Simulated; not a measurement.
Records of electronic-structure calculations.

**Twisted fluorographene monolayer on bilayer, 38.21° (84 atoms): cost and accuracy of settings**

The cell holds 84 atoms: 42 C and 42 F. Its edges and angles: a = 6.879 Å, b = 6.879 Å, c = 31.440 Å, α = 90.0°, β = 90.0°, γ = 120.0°. It derives from CF (fluorographene). fluorographene (a = 2.6 A) under fluorographene (a = 2.6 A), monolayer on bilayer, commensurate cell of 7 unit cells a layer, twist 38.21 deg; facing atoms 2.85, 2.87 A apart; 16 A of vacuum; flat layers, displaced by a Gaussian of 0.01 A. Regions: layer 1, 28 atoms (14 C and 14 F); layer 2, 28 atoms (14 C and 14 F); layer 3, 28 atoms (14 C and 14 F). Vacuum lies along c.

| Quantity | Value |
| --- | --- |
| method | Kohn-Sham DFT, PBE+D3(BJ), PAW (set soft_2), plane waves |
| program | unnamed code |
| settings of one run | cutoff 420 eV, 2×2×1 k-mesh, fixed occupations, threads 4, repeats 1×1×1 |
| cost | 6 runs, 12 min in all on 4 threads of Arm Neoverse V2, shared host (the runs of this entry) |
| notes | The program’s warnings: xc potential rough in thin density. The potential stands 7.64 eV above the highest filled level over the upper face and 7.62 eV under the lower one, a reading of the ionisation potential at this level on the run’s k-points, but a rough one: there is no dipole correction, and the values are taken inside the vacuum, not at the faces. The geometry was built by rule, was displaced at random and isn’t relaxed at this level: its force components are 0.42 eV/Å r.m.s. |
| free energy per atom | -529.1551 eV/atom |
| r.m.s. force component | 0.4154 eV/Å |
| spacing of highest filled and lowest empty level | 2.885 eV |
| potential in mid-vacuum, over the Fermi level | 7.626 eV |
| wall time of the 6 DFT runs | 12 min |

Tightening the reference moves its forces by 0.79 % with a cutoff of 600 eV and 0.14 % with cutting off the images along the normal, within the tolerance. No finished run tests a denser k-mesh on its own, so convergence there is open. Of the other numerical variants, kpoints.mp_grid.grid = [3, 3, 1] and kpoints.mp_grid.shift = [0.5, 0.5, 0.0] (0.28 %) stays within 1 % of the reference; Γ point alone (8.1 %) lies over 1 %. Filled and empty levels are parted by 2.88 eV on the run's k-points; the mesh holds the band edges only if they fold onto it, so the gap at this level can be narrower or closed, while semilocal functionals tend to narrow gaps against experiment.

[Hosts, paths, dates, database ids (printed as entryN), source tags and the programs' standing remarks are cut or masked in the printed files.]
